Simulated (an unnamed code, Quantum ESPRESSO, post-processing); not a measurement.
# Charging Ir(111), 5 layers, part 4 of 6

How does the Fermi level of Ir(111), 5 layers move as charge is added against a counter-electrode?

Quantum ESPRESSO 7.5; plane-wave DFT, LDA, GBRV ultrasoft pseudopotentials; geometry by the unnamed code with PAW datasets.

So far. Step 7 (Ground state: charge 0.0192 e): The electrode's potential over the Fermi level goes from 7.086 to 8.289 eV, the far face's from 5.890 to 5.900 eV.

## Step 8: SCF with pw.x: charge 0.0383 e

Input file q5.in:

```
&control
  prefix = 'q5'
  outdir = './out'
  pseudo_dir = './pseudo'
  calculation = 'scf'
  tprnfor = .true.
/
&system
  ibrav = 0
  nat = 5
  ntyp = 1
  ecutwfc = 40
  ecutrho = 200
  occupations = 'smearing'
  smearing = 'mv'
  degauss = 0.02
  assume_isolated = 'esm'
  esm_bc = 'bc3'
  tot_charge = 0.0383
/
&electrons
  conv_thr = 1e-08
  mixing_beta = 0.4
  electron_maxstep = 120
  mixing_mode = 'local-TF'
  startingpot = 'file'
/
ATOMIC_SPECIES
  Ir  192.2170  ir_lda_v1.2.uspp.F.UPF
CELL_PARAMETERS angstrom
  2.71529003979442 0.00000000000000 0.00000000000000
  1.35764501989721 2.35151015310483 0.00000000000000
  0.00000000000000 0.00000000000000 23.86810013480000
ATOMIC_POSITIONS crystal
  Ir  0.666666666667 0.666666666667 -0.123053817700
  Ir  0.000000000000 0.000000000000 -0.030167286200
  Ir  0.333333333333 0.333333333333 0.062719245200
  Ir  0.666666666667 0.666666666667 0.156571309761
  Ir  0.000000000000 0.000000000000 0.248744592544
K_POINTS automatic
  12 12 1 0 0 0
```

Command:

```sh
cp -r out/q4.save out/q5.save
OMP_NUM_THREADS=1 mpirun -n 4 pw.x -nk 4 -in q5.in > q5.out
```

Output:

```text
[banner, memory and clock lines left out]
Program PWSCF v.7.5 starts
[...]
Message from routine setup:
[...]
number of electrons       =        74.96
     number of Kohn-Sham states=           45
     kinetic-energy cutoff     =      40.0000  Ry
     charge density cutoff     =     200.0000  Ry
[...]
number of k points=    19  Marzari-Vanderbilt smearing, width (Ry)=  0.0200
[...]
Dense  grid:    49181 G-vectors     FFT dimensions: (  24,  24, 216)
[...]
The initial density is read from file :
[...]
negative rho (up, down):  1.568E+00 0.000E+00
     Starting wfcs are   60 randomized atomic wfcs
[...]
negative rho (up, down):  1.574E+00 0.000E+00
[...]
estimated scf accuracy    <      25.25477400 Ry
[...]
negative rho (up, down):  1.573E+00 0.000E+00
[...]
estimated scf accuracy    <       2.16855332 Ry
[...]
negative rho (up, down):  1.572E+00 0.000E+00
[...]
estimated scf accuracy    <       0.03227218 Ry
[...]
negative rho (up, down):  1.569E+00 0.000E+00
[...]
estimated scf accuracy    <       0.01035500 Ry
[...]
negative rho (up, down):  1.569E+00 0.000E+00
[...]
estimated scf accuracy    <       0.04327397 Ry
[...]
negative rho (up, down):  1.568E+00 0.000E+00
[...]
estimated scf accuracy    <       0.04106162 Ry
[...]
negative rho (up, down):  1.568E+00 0.000E+00
[...]
estimated scf accuracy    <       0.01595055 Ry
[...]
negative rho (up, down):  1.569E+00 0.000E+00
[...]
estimated scf accuracy    <       0.00825339 Ry
[...]
negative rho (up, down):  1.569E+00 0.000E+00
[...]
estimated scf accuracy    <       0.00168796 Ry
[...]
negative rho (up, down):  1.568E+00 0.000E+00
[...]
estimated scf accuracy    <       0.00080518 Ry
[...]
negative rho (up, down):  1.568E+00 0.000E+00
[...]
estimated scf accuracy    <       0.00363101 Ry
[...]
negative rho (up, down):  1.567E+00 0.000E+00
[...]
estimated scf accuracy    <       0.00065387 Ry
[...]
negative rho (up, down):  1.568E+00 0.000E+00
[...]
estimated scf accuracy    <       0.00079480 Ry
[...]
negative rho (up, down):  1.568E+00 0.000E+00
[...]
estimated scf accuracy    <       0.00047374 Ry
[...]
negative rho (up, down):  1.568E+00 0.000E+00
[...]
estimated scf accuracy    <       0.00083928 Ry
[...]
negative rho (up, down):  1.568E+00 0.000E+00
[...]
estimated scf accuracy    <       0.00006187 Ry
[...]
negative rho (up, down):  1.568E+00 0.000E+00
[...]
estimated scf accuracy    <       0.00001772 Ry
[...]
negative rho (up, down):  1.568E+00 0.000E+00
[...]
estimated scf accuracy    <       0.00001488 Ry
[...]
negative rho (up, down):  1.569E+00 0.000E+00
[...]
estimated scf accuracy    <       0.00001564 Ry
[...]
negative rho (up, down):  1.569E+00 0.000E+00
[...]
estimated scf accuracy    <       0.00004688 Ry
[...]
negative rho (up, down):  1.569E+00 0.000E+00
[...]
estimated scf accuracy    <       0.00000998 Ry
[...]
negative rho (up, down):  1.569E+00 0.000E+00
[...]
estimated scf accuracy    <       0.00000642 Ry
[...]
negative rho (up, down):  1.569E+00 0.000E+00
[...]
estimated scf accuracy    <       0.00000151 Ry
[...]
negative rho (up, down):  1.569E+00 0.000E+00
[...]
estimated scf accuracy    <       0.00000155 Ry
[...]
negative rho (up, down):  1.569E+00 0.000E+00
[...]
estimated scf accuracy    <       0.00000131 Ry
[...]
negative rho (up, down):  1.569E+00 0.000E+00
[...]
estimated scf accuracy    <       0.00000028 Ry
[...]
negative rho (up, down):  1.569E+00 0.000E+00
[...]
estimated scf accuracy    <       0.00000024 Ry
[...]
negative rho (up, down):  1.569E+00 0.000E+00
[...]
estimated scf accuracy    <       0.00000031 Ry
[...]
negative rho (up, down):  1.569E+00 0.000E+00
[...]
estimated scf accuracy    <       0.00000014 Ry
[...]
negative rho (up, down):  1.569E+00 0.000E+00
[...]
estimated scf accuracy    <       0.00000027 Ry
[...]
negative rho (up, down):  1.569E+00 0.000E+00
[...]
estimated scf accuracy    <       0.00000001 Ry
[...]
negative rho (up, down):  1.569E+00 0.000E+00
[...]
the Fermi energy is   -10.7009 ev
!    total energy              =    -909.22375215 Ry
     estimated scf accuracy    <          3.4E-09 Ry
     smearing contrib. (-TS)   =       0.00176012 Ry
     internal energy E=F+TS    =    -909.22551227 Ry
[...]
one-electron contribution = -100815.86258929 Ry
     hartree contribution      =   50381.80858182 Ry
     xc contribution           =    -251.00791802 Ry
     ewald contribution        =   49775.83641321 Ry
     convergence has been achieved in  32 iterations
     negative rho (up, down):  1.569E+00 0.000E+00
[...]
Total force =     0.044189     Total SCF correction =     0.000491
[...]
```

Hardware: 4 MPI ranks of Arm Neoverse V1, shared host.

Read from the output:

| Item | Value |
| --- | --- |
| Fermi energy | -10.70 eV |
| slope of the potential above | 1.090 eV/Å |
| vacuum line at the upper end of the cell, over the Fermi level | 10.71 eV |

The electrode's potential over the Fermi level goes from 8.289 to 10.705 eV, the far face's from 5.900 to 5.900 eV.

Gauss's law asks for a slope of 180.95 q/A = 1.085 eV/Å in the gap; the run gives 1.090.

Each curve counts from the Fermi level of its own run.

The potential energy (potential at -0.0192 e) oscillates, so the rows of the table below give means over windows of 2.27 Å about each position, cut where the curve ends. Its maxima inside the range that stand out by 2 % of the span (Å: eV): -1.9: -1.28, 0.4: -1.57, 2.6: -1.31, 4.9: -1.42, 8.2: 5.36. Its minima: -3.0: -26.3, -0.8: -26.7, 1.6: -26.6, 3.8: -26.8, 6.0: -26.4.

The runs together. The potential energy by z; means over each step:

| z (Å) | potential at -0.0192 e (eV) | potential at -0.0096 e (eV) | potential at 0 e (eV) | potential at 0.0096 e (eV) | potential at 0.0192 e (eV) | potential at 0.0383 e (eV) |
| --- | --- | --- | --- | --- | --- | --- |
| -10.79 | 5.88 | 5.89 | 5.90 | 5.89 | 5.90 | 5.90 |
| -8.53 | 5.88 | 5.89 | 5.90 | 5.89 | 5.90 | 5.90 |
| -6.26 | 5.85 | 5.86 | 5.87 | 5.86 | 5.87 | 5.87 |
| -3.99 | -5.03 | -5.02 | -5.01 | -5.02 | -5.01 | -5.02 |
| -1.72 | -13.9 | -13.9 | -13.9 | -13.9 | -13.9 | -13.9 |
| 0.55 | -14.1 | -14.1 | -14.1 | -14.1 | -14.1 | -14.1 |
| 2.82 | -13.8 | -13.8 | -13.8 | -13.8 | -13.8 | -13.8 |
| 5.09 | -14.0 | -14.0 | -14.0 | -14.0 | -14.0 | -14.0 |
| 7.36 | 0.0321 | 0.0997 | 0.170 | 0.243 | 0.320 | 0.479 |
| 9.63 | 4.78 | 5.32 | 5.88 | 6.45 | 7.03 | 8.20 |

## Step 9: Potential against charge, and the capacitance

Numbers from this step:

```
mean capacitance (straight-line fit) : 2.013 μF/cm²
effective gap ε₀/C                   : 4.398 Å
```

The electrode's potential less the Fermi level by charge of the slab:

| charge of the slab (1e13 e/cm²) | electrode's potential less the Fermi level (eV) |
| --- | --- |
| -3.01 | 3.54 |
| -1.50 | 4.71 |
| 0.00 | 5.89 |
| 1.50 | 7.09 |
| 3.01 | 8.29 |
| 6.00 | 10.7 |

Differential capacitance against charge of the slab:

| charge of the slab (1e13 e/cm²) | differential capacitance (μF/cm²) |
| --- | --- |
| -2.26 | 2.06 |
| -0.75 | 2.04 |
| 0.75 | 2.02 |
| 2.26 | 2.00 |
| 4.50 | 1.98 |

## Step 10: Self-consistent run: constant Fermi level -4.0 eV

GC-SCF turns the question round: the Fermi level is set (gcscf_mu, against the electrode) and the charge is found.

mu0.in is the input of step 8 with these lines changed:

```diff
@@ -1,3 +1,3 @@
 &control
-  prefix = 'q5'
+  prefix = 'mu0'
   outdir = './out'
@@ -18,10 +18,14 @@
   esm_bc = 'bc3'
-  tot_charge = 0.0383
+  lgcscf = .true.
+  gcscf_mu = -4.0
+  gcscf_conv_thr = 0.001
 /
 &electrons
-  conv_thr = 1e-08
-  mixing_beta = 0.4
-  electron_maxstep = 120
-  mixing_mode = 'local-TF'
-  startingpot = 'file'
+  conv_thr = 1e-09
+  mixing_beta = 0.2
+  electron_maxstep = 160
+  mixing_mode = 'TF'
+  diagonalization = 'rmm-davidson'
+  diago_rmm_conv = .false.
+  diago_full_acc = .true.
 /
```

Command:

```sh
OMP_NUM_THREADS=1 mpirun -n 4 pw.x -nk 4 -in mu0.in > mu0.out
```

Output:

```text
[banner, memory and clock lines left out]
Program PWSCF v.7.5 starts
[citation notice left out]

[...]
Message from routine iosys:
[...]
Message from routine setup:
[...]
bravais-lattice index     =            0
     lattice parameter (alat)  =       5.1312  a.u.
     unit-cell volume          =    1028.4366 (a.u.)^3
     number of atoms/cell      =            5
     number of atomic types    =            1
     number of electrons       =        75.00
     number of Kohn-Sham states=           46
     kinetic-energy cutoff     =      40.0000  Ry
     charge density cutoff     =     200.0000  Ry
     scf convergence threshold =      1.0E-09
     mixing beta               =       0.2000
     number of iterations used =            8  TF        mixing
     Exchange-correlation= SLA  PZ   NOGX NOGC
                           (   1   1   0   0   0   0   0)

     Effective Screening Medium Method
     Boundary Conditions: Vacuum-Slab-Metal
     total charge in unit cell        =   0.0000
     grid points for fit at edges     =        4

     >>>>> Grand-Canonical SCF is activated <<<<<
     Initial Total Charge  =     0.000000 e
     Target Fermi Energy   =    -4.000000 eV
     Thr. of Fermi Energy  =     0.001000 eV
     Wave-shift of Kerker  =     0.400000 bohr^-1
     Wave-shift of Hartree =     1.500000 bohr^-1
     Mixing Rate of Fermi  =     0.050000

[...]
PseudoPot. # 1 for Ir read from file:
     ./pseudo/ir_lda_v1.2.uspp.F.UPF
     Pseudo is Ultrasoft + core correction, Zval = 15.0
     Generated by new atomic code, or converted to UPF format
     Using radial grid of  983 points,  7 beta functions with:
                l(1) =   0
                l(2) =   0
                l(3) =   1
                l(4) =   1
                l(5) =   1
                l(6) =   2
                l(7) =   2
     Q(r) pseudized with  8 coefficients,  rinner =    1.400   1.400   1.400
                                                       1.400   1.400

     atomic species   valence    mass     pseudopotential
     Ir               15.00   192.21700     Ir( 1.00)

      6 Sym. Ops. (no inversion) found

[...]
number of k points=    19  Marzari-Vanderbilt smearing, width (Ry)=  0.0200
[...]
Dense  grid:    49181 G-vectors     FFT dimensions: (  24,  24, 216)

     Smooth grid:    35227 G-vectors     FFT dimensions: (  24,  24, 192)

     Initial potential from superposition of free atoms

     starting charge      72.4999, renormalised to      75.0000

     negative rho (up, down):  1.862E+00 0.000E+00
     Starting wfcs are   60 randomized atomic wfcs

     Self-consistent Calculation

     iteration #  1     ecut=    40.00 Ry     beta= 0.20
     Davidson diagonalization with overlap
     ethr =  1.00E-05,  avg # of iterations = 75.4

     negative rho (up, down):  1.741E+00 0.000E+00

     total energy              =    -909.67233920 Ry
     estimated scf accuracy    <       2.59403616 Ry

     total charge of GC-SCF    =       0.01909317 e
     the Fermi energy          =       0.27345841 eV
                        (error :       4.27345841 eV)

     iteration #  2     ecut=    40.00 Ry     beta= 0.20
[...]
negative rho (up, down):  1.661E+00 0.000E+00

[...]
total energy              =    -908.21937958 Ry
     estimated scf accuracy    <       1.37678995 Ry

     total charge of GC-SCF    =       0.00946973 e
     the Fermi energy          =      -5.73991095 eV
                        (error :       1.73991095 eV)

     iteration #  3     ecut=    40.00 Ry     beta= 0.20
     RMM-DIIS diagonalization
     c_bands: 10 eigenvalues not converged
     c_bands:  7 eigenvalues not converged
     c_bands:  5 eigenvalues not converged
     c_bands:  5 eigenvalues not converged
[...]
negative rho (up, down):  1.599E+00 0.000E+00

[...]
total energy              =    -908.75943958 Ry
     estimated scf accuracy    <       3.91551881 Ry

     total charge of GC-SCF    =       0.01361561 e
     the Fermi energy          =       1.09733254 eV
                        (error :       5.09733254 eV)

     iteration #  4     ecut=    40.00 Ry     beta= 0.20
     RMM-DIIS diagonalization
     c_bands:  5 eigenvalues not converged
     c_bands:  2 eigenvalues not converged
     c_bands:  2 eigenvalues not converged
     c_bands:  1 eigenvalues not converged
[...]
negative rho (up, down):  1.544E+00 0.000E+00

[...]
total energy              =    -909.49203067 Ry
     estimated scf accuracy    <       0.79345691 Ry

     total charge of GC-SCF    =       0.00831925 e
     the Fermi energy          =      -3.66347497 eV
                        (error :       0.33652503 eV)

     iteration #  5     ecut=    40.00 Ry     beta= 0.20
[...]
negative rho (up, down):  1.534E+00 0.000E+00

[...]
total energy              =    -909.19318610 Ry
     estimated scf accuracy    <       0.75489100 Ry

     total charge of GC-SCF    =       0.00110760 e
     the Fermi energy          =      -3.37890420 eV
                        (error :       0.62109580 eV)

     iteration #  6     ecut=    40.00 Ry     beta= 0.20
     RMM-DIIS diagonalization
     c_bands:  1 eigenvalues not converged
[...]
negative rho (up, down):  1.536E+00 0.000E+00

[...]
total energy              =    -909.23340767 Ry
     estimated scf accuracy    <       0.10667879 Ry

     total charge of GC-SCF    =       0.00261723 e
     the Fermi energy          =      -3.49771365 eV
                        (error :       0.50228635 eV)

[...]
iteration # 39     ecut=    40.00 Ry     beta= 0.20
     RMM-DIIS diagonalization
     c_bands:  1 eigenvalues not converged
[...]
negative rho (up, down):  1.569E+00 0.000E+00

[...]
total energy              =    -909.24819490 Ry
     estimated scf accuracy    <          5.7E-09 Ry

     total charge of GC-SCF    =      -0.01536085 e
     the Fermi energy          =      -4.00028181 eV
                        (error :       0.00028181 eV)

     iteration # 40     ecut=    40.00 Ry     beta= 0.20
[...]
negative rho (up, down):  1.569E+00 0.000E+00

[...]
total energy              =    -909.24816366 Ry
     estimated scf accuracy    <          1.3E-09 Ry

     total charge of GC-SCF    =      -0.01536086 e
     the Fermi energy          =      -4.00034449 eV
                        (error :       0.00034449 eV)

     iteration # 41     ecut=    40.00 Ry     beta= 0.20
     RMM-DIIS diagonalization
[...]
negative rho (up, down):  1.569E+00 0.000E+00

[...]
total energy              =    -909.24807829 Ry
     estimated scf accuracy    <          1.3E-09 Ry

     total charge of GC-SCF    =      -0.01536267 e
     the Fermi energy          =      -4.00036865 eV
                        (error :       0.00036865 eV)

     iteration # 42     ecut=    40.00 Ry     beta= 0.20
     RMM-DIIS diagonalization
[...]
negative rho (up, down):  1.569E+00 0.000E+00

[...]
End of self-consistent calculation

          k = 0.0000 0.0000 0.0000 (  4363 PWs)   bands (ev):

   -53.9560 -53.7281 -53.4406 -53.3569 -53.3569 -53.3389 -53.3389 -53.2513
   -53.2513 -52.9948 -52.9701 -52.8751 -52.8751 -52.8523 -52.8523 -14.5609
   -13.5337 -12.3320 -11.7565 -11.6872  -8.0933  -7.9769  -7.7771  -7.7771
    -7.5975  -7.5975  -7.5432  -7.5255  -7.5255  -6.9926  -6.9926  -6.9212
    -6.9212  -6.5949  -5.1341  -5.1341  -5.0100  -5.0100  -4.4847  -4.4410
    -4.4410  -3.8629  -3.6344  -3.6344  -3.1563  -3.1563

          k = 0.0000 0.0962 0.0000 (  4367 PWs)   bands (ev):

   -53.9427 -53.7239 -53.4593 -53.3962 -53.3684 -53.3643 -53.3491 -53.2919
   -53.2598 -52.9914 -52.9675 -52.9145 -52.8919 -52.8848 -52.8619 -14.2907
   -13.2710 -12.0652 -11.4955 -11.4158  -8.3451  -8.2155  -7.9718  -7.6708
    -7.6587  -7.5695  -7.5008  -7.4430  -7.3067  -7.1101  -7.0093  -6.8205
    -6.8163  -6.7109  -5.4707  -5.3926  -5.1366  -5.0296  -4.9349  -4.7292
    -4.4236  -3.9564  -3.6238  -3.1350  -2.7588  -1.9167

[...]
the Fermi energy is    -4.0003 ev

!    total energy              =    -909.24829126 Ry
     estimated scf accuracy    <          6.8E-10 Ry

!    total charge of GC-SCF    =      -0.01545371 e
     smearing contrib. (-TS)   =       0.00170283 Ry
     internal energy E=F+TS    =    -909.24999409 Ry

     The total energy is F=E-TS. E is the sum of the following terms:
     one-electron contribution = -100852.80830496 Ry
     hartree contribution      =   50418.75325777 Ry
     xc contribution           =    -251.03590342 Ry
     ewald contribution        =   49775.83641321 Ry
     pot.stat. contrib. (-muN) =       0.00454331 Ry

     convergence has been achieved in  42 iterations

     negative rho (up, down):  1.569E+00 0.000E+00

     Forces acting on atoms (cartesian axes, Ry/au):

     atom    1 type  1   force =     0.00000000    0.00000000    0.03214075
     atom    2 type  1   force =     0.00000000    0.00000000   -0.01152473
     atom    3 type  1   force =     0.00000000    0.00000000    0.00515354
     atom    4 type  1   force =     0.00000000    0.00000000    0.00145039
     atom    5 type  1   force =     0.00000000    0.00000000   -0.02710403

     Total force =     0.043922     Total SCF correction =     0.000240

[...]
```

Numbers from this step:

* Fermi energy: -4.000 eV
* charge found by GC-SCF: -0.01545 e
* vacuum line at the lower end of the cell, over the Fermi level: 5.894 eV
* slope of the potential above: -0.4398 eV/Å
* vacuum line at the upper end of the cell, over the Fermi level: 3.999 eV

The potential energy, planar mean oscillates, so the rows of the table below give means over windows of 2.27 Å about each position, cut where the curve ends. Its maxima inside the range that stand out by 2 % of the span (Å: eV): -1.9: -1.27, 0.4: -1.56, 2.6: -1.30, 4.9: -1.41, 8.3: 5.44. Its minima: -3.0: -26.3, -0.8: -26.7, 1.6: -26.6, 3.8: -26.8, 6.0: -26.3.

Electrostatic potential energy of an electron; zero at the Fermi level. Potential energy, planar mean against z; means over each step:

| z (Å) | potential energy, planar mean (eV) |
| --- | --- |
| -10.79 | 5.89 |
| -8.53 | 5.89 |
| -6.26 | 5.86 |
| -3.99 | -5.02 |
| -1.72 | -13.9 |
| 0.55 | -14.1 |
| 2.82 | -13.8 |
| 5.09 | -14.0 |
| 7.36 | 0.0611 |
| 9.63 | 4.99 |

Gauss's law asks for a slope of 180.95 q/A = -0.438 eV/Å in the gap; the run gives -0.440.

(Continued in part 5 of 6.)

[Logs are printed without paths, hosts, clocks, repeated set-up lines and the standing remarks that a program may print on its own settings, such as how far it seeks lower states.]

[Hosts, paths, dates, database ids (printed as entryN), source tags and the programs' standing remarks are cut or masked in the printed files.]

[Maps of the electrostatic potential energy from the unnamed code leave out the sawtooth potential of an applied field or a dipole correction, so their vacuum need not be flat; planar profiles and work functions include it.]
